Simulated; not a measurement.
# Dielectric response of AlAs (110) films, part 3 of 5

How well do thin zincblende AlAs (110) films screen a perpendicular field?

Plane-wave DFT, PBE, built-in PAW (the session's first sound run).

So far. Step 8 (Field on, atoms free, 10 atoms, field -0.05 V/Å): The dipole is -0.0633 e·Å, and the gap on the mesh 0.726 eV. Step 9 (Response with the atoms relaxed, 10 atoms, units 5): The induced dipole is that of a conductor 10.12 Å thick.

## Step 10: Relaxation, 16 atoms, units 8

This step: plane-wave DFT, PBE, built-in PAW.

System of this step: AlAs (110), 8 units. The cell holds 16 atoms: 8 Al and 8 As. Cell: a = 4.002 Å, b = 5.660 Å, c = 32.008 Å, α = 90.0°, β = 90.0°, γ = 90.0°. It derives from AlAs (zincblende AlAs). Vacuum lies along c.

The next thickness, treated alike, so that differences show the interior and the faces cancel.

input.yaml

```yaml
crystal:
  lattice:
    - [4.00222438, 0.0, 0.0]
    - [0.0, 5.66, 0.0]
    - [0.0, 0.0, 32.0077853353]
  atoms:
    - { symbol: Al, position: [0.5, 0.5, 0.2811815908] }
    - { symbol: As, position: [0.0, 0.75, 0.2811815908] }
    - { symbol: Al, position: [0.0, 0.0, 0.3437011363] }
    - { symbol: As, position: [0.5, 0.25, 0.3437011363] }
    - { symbol: Al, position: [0.5, 0.5, 0.4062206818] }
    - { symbol: As, position: [0.0, 0.75, 0.4062206818] }
    - { symbol: Al, position: [0.0, 0.0, 0.4687402273] }
    - { symbol: As, position: [0.5, 0.25, 0.4687402273] }
    - { symbol: Al, position: [0.5, 0.5, 0.5312597727] }
    - { symbol: As, position: [0.0, 0.75, 0.5312597727] }
    - { symbol: Al, position: [0.0, 0.0, 0.5937793182] }
    - { symbol: As, position: [0.5, 0.25, 0.5937793182] }
    - { symbol: Al, position: [0.5, 0.5, 0.6562988637] }
    - { symbol: As, position: [0.0, 0.75, 0.6562988637] }
    - { symbol: Al, position: [0.0, 0.0, 0.7188184092] }
    - { symbol: As, position: [0.5, 0.25, 0.7188184092] }
kpoints:
  mp_grid: { grid: [8, 6, 1] }
hamiltonian:
  xc: pbe
scf:
  occupations: { method: fixed }
  convergence: { dr2_threshold: 1.0e-09 }
efield:
  axis: 3
  dipole_correction: true
  ramp_position: 0.97
  ramp_width: 0.06
relax:
  f_tol: 0.003
  max_steps: 100
output:
  write_potential: true
  write_density: true
  volumetric_format: npy
```

Run with:

```sh
$ dft run input.yaml --threads 4 --pin off --max-ram 8192MiB --backend cpu --events-out ev --progress --plain --runs-dir out
```

Numbers of over 12 decimals in the logs are rounded to 6 here.

The program printed:

```text
[...]
Crystal: 16 atoms, lattice volume = 725.059 Å³
Basis set: ecut = 420 eV, 14253 PW (Γ), exchange–correlation on 54×80×432 points (8 copies of the dense FFT grid, shifted against one another)
Bands: 88, of which v1, the nominal top of the filled ones, is band 72 counted from 1 (71 counted from 0)
Symmetry: 2 space group operations
[...]
- { symbol: Al, position: [0.5, 0.485714, 0.532706] }
    - { symbol: As, position: [0.0, 0.738694, 0.531123] }
    - { symbol: Al, position: [0.0, -0.013843, 0.594575] }
    - { symbol: As, position: [0.5, 0.241506, 0.596843] }
    - { symbol: Al, position: [0.5, 0.480299, 0.662743] }
    - { symbol: As, position: [0.0, 0.734978, 0.658364] }
    - { symbol: Al, position: [0.0, 0.062986, 0.707716] }
    - { symbol: As, position: [0.5, 0.269666, 0.730813] }
[key lines of the parts left out:]
SCF converged after 7 iterations
Free energy (F): -43154.869348 eV
Fermi energy:    0.625614 eV
Dipole field:    D = -0.000005 V/Å  (p = -0.000021 e·Å, saw-weighted, corrected)
Work function:   Φ+ = 5.2176 eV   Φ− = 5.2174 eV
```

It took 4.4 min on 4 threads of Arm Neoverse V1, shared host; peak memory 1.9 GiB; 17 min of CPU time.

The steps of the relaxation:

| step | energy less that of the first step (eV) | largest force component (eV/Å) |
| --- | --- | --- |
| 1 | 0.0000 | 1.3739 |
| 2 | -0.9614 | 0.8109 |
| 3 | -1.3874 | 0.2664 |
| 4 | -1.4685 | 0.0858 |
| 5 | -1.4710 | 0.0899 |
| 6 | -1.4734 | 0.0058 |
| 7 | -1.4734 | 0.0009 |

Forces are held to the 2 operations that the run works with; a distortion that breaks them can't arise in this run.

The atoms that moved most (Å):

| atom | dx | dy | dz | length |
| --- | --- | --- | --- | --- |
| Al1 | 0.000 | 0.357 | 0.355 | 0.503 |
| Al15 | 0.000 | 0.356 | -0.355 | 0.503 |
| As2 | 0.000 | 0.111 | -0.384 | 0.400 |
| As16 | 0.000 | 0.111 | 0.384 | 0.400 |
| Al13 | 0.000 | -0.112 | 0.206 | 0.234 |
| Al3 | 0.000 | -0.112 | -0.206 | 0.234 |
| As12 | 0.000 | -0.048 | 0.098 | 0.109 |
| As6 | 0.000 | -0.048 | -0.098 | 0.109 |

The relaxation took 7 steps and lowered the energy by 1.5 eV; the largest force on the free atoms ends at 8.9e-4 eV/Å.

The gap is 0.93 eV, with the valence edge 5.22 eV and the conduction edge 4.28 eV under the upper vacuum level.

## Step 11: The relaxed film, single point, 16 atoms, units 8

The next thickness, treated alike, so that differences show the interior and the faces cancel.

input.yaml

```yaml
crystal:
  lattice:
    - [4.00222438, 0.0, 0.0]
    - [0.0, 5.66, 0.0]
    - [0.0, 0.0, 32.0077853353]
  atoms:
    - { symbol: Al, position: [0.5, 0.5629859409, 0.2922835205] }
    - { symbol: As, position: [0.0, 0.7696664812, 0.2691870736] }
    - { symbol: Al, position: [0.0, -0.0197004001, 0.337257441] }
    - { symbol: As, position: [0.5, 0.2349779871, 0.3416364995] }
    - { symbol: Al, position: [0.5, 0.48615722, 0.4054246842] }
    - { symbol: As, position: [0.0, 0.7415058953, 0.4031573246] }
    - { symbol: Al, position: [0.0, -0.0142863637, 0.4672938503] }
    - { symbol: As, position: [0.5, 0.2386935817, 0.4688767353] }
    - { symbol: Al, position: [0.5, 0.485713613, 0.5327061425] }
    - { symbol: As, position: [0.0, 0.7386935617, 0.5311232741] }
    - { symbol: Al, position: [0.0, -0.0138428448, 0.5945753108] }
    - { symbol: As, position: [0.5, 0.2415058342, 0.5968426847] }
    - { symbol: Al, position: [0.5, 0.4802994878, 0.6627425506] }
    - { symbol: As, position: [0.0, 0.7349778783, 0.6583635093] }
    - { symbol: Al, position: [0.0, 0.0629857989, 0.7077164757] }
    - { symbol: As, position: [0.5, 0.2696663286, 0.7308129234] }
kpoints:
  mp_grid: { grid: [8, 6, 1] }
hamiltonian:
  xc: pbe
scf:
  occupations: { method: fixed }
  convergence: { dr2_threshold: 1.0e-09 }
efield:
  axis: 3
  dipole_correction: true
  ramp_position: 0.97
  ramp_width: 0.06
output:
  eigenvalues: true
  write_potential: true
  write_density: true
  volumetric_format: npy
  elf: true
```

The program printed:

```text
[...]
Crystal: 16 atoms, lattice volume = 725.059 Å³
Basis set: ecut = 420 eV, 14253 PW (Γ)
Bands: 88, of which v1, the nominal top of the filled ones, is band 72 counted from 1 (71 counted from 0)
Symmetry: 2 space group operations
k-points: 20 of 48 (time reversal used)
[...]
k-point 0: bands = [... 68 lower, 0.3013, 0.3926, 0.5298, 0.6256, 2.1371, 2.3928, 2.5551, 2.7296, ... 12 higher]
  k-point 1: bands = [... 68 lower, 0.2183, 0.3137, 0.3699, 0.4096, 2.2599, 2.5745, 2.8687, 2.9782, ... 12 higher]
  k-point 2: bands = [... 68 lower, -0.0020, 0.0060, 0.0538, 0.1686, 2.5403, 2.7217, 3.0149, 3.0442, ... 12 higher]
  k-point 19: bands = [... 68 lower, -0.3558, -0.3557, 0.0019, 0.0019, 2.3761, 2.3761, 3.3855, 3.3855, ... 12 higher]
[key lines of the parts left out:]
SCF converged after 11 iterations
Free energy (F): -43154.869521 eV
Fermi energy:    0.625646 eV
Dipole field:    D = -0.000006 V/Å  (p = -0.000024 e·Å, saw-weighted, corrected)
Work function:   Φ+ = 5.2175 eV   Φ− = 5.2173 eV
```

Run time: 62 s. Hardware: 4 threads; peak memory 2.3 GiB.

The gap is 0.93 eV, with the valence edge 5.22 eV and the conduction edge 4.28 eV under the upper vacuum level.

## Step 12: Single point, 16 atoms, units 8, field 0.1 V/Å

Edit input.yaml of step 11 so:

```diff
@@ -28,3 +28,3 @@
   occupations: { method: fixed }
-  convergence: { dr2_threshold: 1.0e-09 }
+  convergence: { dr2_threshold: 1.0e-10 }
 efield:
@@ -34,4 +34,4 @@
   ramp_width: 0.06
+  amplitude: 0.1
 output:
-  eigenvalues: true
   write_potential: true
@@ -39,2 +39 @@
   volumetric_format: npy
-  elf: true
```

The program printed:

```text
[...]
Crystal: 16 atoms, lattice volume = 725.059 Å³
Basis set: ecut = 420 eV, 14253 PW (Γ)
Bands: 88, of which v1, the nominal top of the filled ones, is band 72 counted from 1 (71 counted from 0)
Symmetry: 2 space group operations
k-points: 20 of 48 (time reversal used)
[...]
k-point 0: bands = [... 68 lower, 0.3001, 0.3969, 0.5232, 0.6364, 2.1310, 2.3877, 2.5538, 2.7349, ... 12 higher]
  k-point 1: bands = [... 68 lower, 0.2160, 0.3197, 0.3551, 0.4308, 2.2534, 2.5756, 2.8482, 2.9967, ... 12 higher]
  k-point 2: bands = [... 68 lower, -0.0276, 0.0389, 0.0512, 0.1846, 2.5282, 2.7299, 2.9818, 3.0685, ... 12 higher]
  k-point 19: bands = [... 68 lower, -0.3858, -0.3218, -0.0527, 0.0570, 2.3245, 2.4252, 3.3803, 3.3878, ... 12 higher]
[key lines of the parts left out:]
SCF converged after 14 iterations
Free energy (F): -43154.879194 eV
Fermi energy:    0.636366 eV
Dipole field:    D = 0.048277 V/Å  (p = 0.193441 e·Å, saw-weighted, corrected)
```

Run time: 68 s. Hardware: 4 threads; peak memory 2.3 GiB.

The dipole is 0.193 e·Å, and the gap on the mesh 0.868 eV.

## Step 13: Single point, 16 atoms, units 8, field -0.1 V/Å

Edit input.yaml of step 12 so:

```diff
@@ -34,3 +34,3 @@
   ramp_width: 0.06
-  amplitude: 0.1
+  amplitude: -0.1
 output:
```

The program printed:

```text
[...]
Crystal: 16 atoms, lattice volume = 725.059 Å³
Basis set: ecut = 420 eV, 14253 PW (Γ)
Bands: 88, of which v1, the nominal top of the filled ones, is band 72 counted from 1 (71 counted from 0)
Symmetry: 2 space group operations
k-points: 20 of 48 (time reversal used)
[...]
k-point 0: bands = [... 68 lower, 0.3001, 0.3969, 0.5232, 0.6364, 2.1310, 2.3877, 2.5538, 2.7349, ... 12 higher]
  k-point 1: bands = [... 68 lower, 0.2160, 0.3197, 0.3551, 0.4308, 2.2534, 2.5756, 2.8483, 2.9967, ... 12 higher]
  k-point 2: bands = [... 68 lower, -0.0276, 0.0389, 0.0512, 0.1846, 2.5282, 2.7299, 2.9818, 3.0685, ... 12 higher]
  k-point 19: bands = [... 68 lower, -0.3858, -0.3218, -0.0527, 0.0571, 2.3245, 2.4252, 3.3804, 3.3877, ... 12 higher]
[key lines of the parts left out:]
SCF converged after 14 iterations
Free energy (F): -43154.879193 eV
Fermi energy:    0.636364 eV
Dipole field:    D = -0.048275 V/Å  (p = -0.193433 e·Å, saw-weighted, corrected)
```

The job ended after 68 s (4 threads; peak memory 2.3 GiB).

The dipole is -0.193 e·Å, and the gap on the mesh 0.868 eV.

## Step 14: Response with the atoms held, 16 atoms, units 8

This step: plane-wave DFT, PBE, built-in PAW; response to a field along the normal, atoms held.

Local field over the applied field, running mean. From the potentials at -0.1 and 0.1 V/Å; running mean over 2.001 Å, taken twice. The local field over applied field by z:

z (Å), local field over applied field and a bar:
```
        4      0.998 ##############################
        5      0.986 ##############################
        6      0.918 ###########################
        7      0.708 #####################
        8      0.391 ##########
        9      0.152 ##
       10      0.082 
       11      0.093 
       12      0.098 #
       13      0.097 
       14      0.100 #
       15      0.102 #
       16      0.103 #
       17      0.103 #
       18      0.100 #
       19      0.097 
       20      0.098 #
       21      0.094 
       22      0.082 
       23      0.151 ##
       24      0.389 ##########
       25      0.706 ####################
       26      0.917 ###########################
       27      0.986 ##############################
```

The induced dipole is that of a conductor 15.45 Å thick.

## Step 15: Relaxing the film, 24 atoms, units 12

This step: plane-wave DFT, PBE, built-in PAW.

System of this step: AlAs (110), 12 units. The cell holds 24 atoms: 12 Al and 12 As. Its edges and angles: a = 4.002 Å, b = 5.660 Å, c = 40.012 Å, α = 90.0°, β = 90.0°, γ = 90.0°. It derives from AlAs (zincblende AlAs). Vacuum lies along c.

The next thickness, treated alike, so that differences show the interior and the faces cancel.

input.yaml

```yaml
crystal:
  lattice:
    - [4.00222438, 0.0, 0.0]
    - [0.0, 5.66, 0.0]
    - [0.0, 0.0, 40.0122340983]
  atoms:
    - { symbol: Al, position: [0.5, 0.5, 0.2249312042] }
    - { symbol: As, position: [0.0, 0.75, 0.2249312042] }
    - { symbol: Al, position: [0.0, 0.0, 0.2749437126] }
    - { symbol: As, position: [0.5, 0.25, 0.2749437126] }
    - { symbol: Al, position: [0.5, 0.5, 0.3249562209] }
    - { symbol: As, position: [0.0, 0.75, 0.3249562209] }
    - { symbol: Al, position: [0.0, 0.0, 0.3749687292] }
    - { symbol: As, position: [0.5, 0.25, 0.3749687292] }
    - { symbol: Al, position: [0.5, 0.5, 0.4249812375] }
    - { symbol: As, position: [0.0, 0.75, 0.4249812375] }
    - { symbol: Al, position: [0.0, 0.0, 0.4749937458] }
    - { symbol: As, position: [0.5, 0.25, 0.4749937458] }
    - { symbol: Al, position: [0.5, 0.5, 0.5250062542] }
    - { symbol: As, position: [0.0, 0.75, 0.5250062542] }
    - { symbol: Al, position: [0.0, 0.0, 0.5750187625] }
    - { symbol: As, position: [0.5, 0.25, 0.5750187625] }
    - { symbol: Al, position: [0.5, 0.5, 0.6250312708] }
    - { symbol: As, position: [0.0, 0.75, 0.6250312708] }
    - { symbol: Al, position: [0.0, 0.0, 0.6750437791] }
    - { symbol: As, position: [0.5, 0.25, 0.6750437791] }
    - { symbol: Al, position: [0.5, 0.5, 0.7250562874] }
    - { symbol: As, position: [0.0, 0.75, 0.7250562874] }
    - { symbol: Al, position: [0.0, 0.0, 0.7750687958] }
    - { symbol: As, position: [0.5, 0.25, 0.7750687958] }
kpoints:
  mp_grid: { grid: [8, 6, 1] }
hamiltonian:
  xc: pbe
scf:
  occupations: { method: fixed }
  convergence: { dr2_threshold: 1.0e-09 }
efield:
  axis: 3
  dipole_correction: true
  ramp_position: 0.97
  ramp_width: 0.06
relax:
  f_tol: 0.003
  max_steps: 100
output:
  write_potential: true
  write_density: true
  volumetric_format: npy
```

The program printed:

```text
[...]
Crystal: 24 atoms, lattice volume = 906.381 Å³
Basis set: ecut = 420 eV, 17815 PW (Γ), exchange–correlation on 54×80×540 points (8 copies of the dense FFT grid, shifted against one another)
Bands: 132, of which v1, the nominal top of the filled ones, is band 108 counted from 1 (107 counted from 0)
Symmetry: 2 space group operations
[...]
- { symbol: Al, position: [0.5, 0.489445, 0.627944] }
    - { symbol: As, position: [0.0, 0.742491, 0.627052] }
    - { symbol: Al, position: [0.0, -0.00973437, 0.677737] }
    - { symbol: As, position: [0.5, 0.245658, 0.679348] }
    - { symbol: Al, position: [0.5, 0.484291, 0.732096] }
    - { symbol: As, position: [0.0, 0.739000, 0.728728] }
    - { symbol: Al, position: [0.0, 0.067028, 0.768178] }
    - { symbol: As, position: [0.5, 0.273941, 0.786577] }
[key lines of the parts left out:]
SCF converged after 7 iterations
Free energy (F): -64733.306784 eV
Fermi energy:    1.792615 eV
Dipole field:    D = -0.000000 V/Å  (p = -0.000002 e·Å, saw-weighted, corrected)
Work function:   Φ+ = 5.2125 eV   Φ− = 5.2125 eV
```

It took 9.2 min on 4 threads; peak memory 3.2 GiB.

Step by step:

| step | energy less that of the first step (eV) | largest force component (eV/Å) |
| --- | --- | --- |
| 1 | 0.0000 | 1.3790 |
| 2 | -0.9592 | 0.8165 |
| 3 | -1.3932 | 0.2772 |
| 4 | -1.5005 | 0.0932 |
| 5 | -1.5025 | 0.0918 |
| 6 | -1.5049 | 0.0092 |
| 7 | -1.5049 | 0.0010 |

Forces are held to the 2 operations that the run works with; a distortion that breaks them can't arise in this run.

The atoms that moved most (Å):

| atom | dx | dy | dz | length |
| --- | --- | --- | --- | --- |
| As24 | 0.000 | 0.136 | 0.460 | 0.480 |
| As2 | 0.000 | 0.136 | -0.460 | 0.480 |
| Al23 | 0.000 | 0.379 | -0.276 | 0.469 |
| Al1 | 0.000 | 0.379 | 0.276 | 0.469 |
| Al21 | 0.000 | -0.089 | 0.282 | 0.295 |
| Al3 | 0.000 | -0.089 | -0.282 | 0.295 |
| As20 | 0.000 | -0.025 | 0.172 | 0.174 |
| As6 | 0.000 | -0.025 | -0.172 | 0.174 |

Running mean over 2.001 Å of the planar mean; the ramp of the sawtooth is left out. The electron's electrostatic potential energy less the highest filled level by z:

z (Å), electron's electrostatic potential energy less the highest filled level (eV) and a bar from the least value:
```
        4       5.21 ##############################
        5       5.21 ##############################
        6       5.15 ##############################
        7       4.32 ##########################
        8       1.71 ###############
        9      -0.74 #####
       10      -1.86 
       11      -1.56 #
       12      -1.07 ###
       13      -1.18 ###
       14      -1.21 ###
       15      -1.24 ###
       16      -1.17 ###
       17      -1.23 ###
       18      -1.21 ###
       19      -1.24 ###
       20      -1.18 ###
       21      -1.24 ###
       22      -1.21 ###
       23      -1.23 ###
       24      -1.17 ###
       25      -1.23 ###
       26      -1.21 ###
       27      -1.18 ###
       28      -1.07 ###
       29      -1.54 #
       30      -1.86 
       31      -0.76 #####
       32       1.67 ###############
       33       4.30 ##########################
       34       5.15 ##############################
       35       5.21 ##############################
       36       5.21 ##############################
```

The relaxation took 7 steps and lowered the energy by 1.5 eV; the largest force on the free atoms ends at 0.0010 eV/Å.

The gap is 0.92 eV, with the valence edge 5.21 eV and the conduction edge 4.29 eV under the upper vacuum level.

## Step 16: The series together

Times are for 4 threads of Arm Neoverse V1, shared host. Results by setting:

| no. | units | gap by band count (eV) | ionisation energy, upper face (eV) | electron affinity, upper face (eV) | time | memory (GiB) |
| --- | --- | --- | --- | --- | --- | --- |
| 1 | 5 | 0.7261 | 5.224 | 4.498 | 1.9 min | 1.3 |
| 2 | 8 | 0.9332 | 5.218 | 4.284 | 4.4 min | 1.9 |
| 3 | 12 | 0.9245 | 5.212 | 4.288 | 9.2 min | 3.2 |

The valence density, planar mean (5) oscillates, so the rows of the table below give means over windows of 2.17 Å about each position, cut where the curve ends. Its maxima inside the range that stand out by 2 % of the span (Å: e/Å³): 8.7: 0.813, 11.0: 0.838, 13.0: 0.831, 15.0: 0.838, 17.3: 0.813. Its minima: 9.7: 0.158, 12.0: 0.166, 14.0: 0.166, 16.3: 0.158.

The runs together. Valence density, planar mean against z; means over each step:

| z (Å) | 5 (e/Å³) | 8 (e/Å³) | 12 (e/Å³) |
| --- | --- | --- | --- |
| 3.25 | 9.6e-7 | 1.2e-6 | 1.5e-6 |
| 5.42 | 4.0e-4 | 4.9e-4 | 6.0e-4 |
| 7.59 | 0.163 | 0.187 | 0.213 |
| 9.77 | 0.342 | 0.332 | 0.336 |
| 11.93 | 0.416 | 0.434 | 0.429 |
| 14.11 | 0.415 | 0.391 | 0.391 |
| 16.27 | 0.343 | 0.411 | 0.400 |
| 18.45 | 0.150 | 0.381 | 0.383 |
| 20.62 | 3.6e-4 | 0.392 | 0.382 |
| 22.79 | 8.8e-7 | 0.357 | 0.378 |
| 24.95 | 0 | 0.0461 | 0.395 |

(Continued in part 4 of 5.)

[Logs are printed without paths, hosts, clocks, repeated set-up lines and the standing remarks that a program may print on its own settings, such as how far it seeks lower states.]

[Hosts, paths, dates, database ids (printed as entryN), source tags and the programs' standing remarks are cut or masked in the printed files.]

[Maps of the electrostatic potential energy from the program leave out the sawtooth potential of an applied field or a dipole correction, so their vacuum need not be flat; planar profiles and work functions include it.]
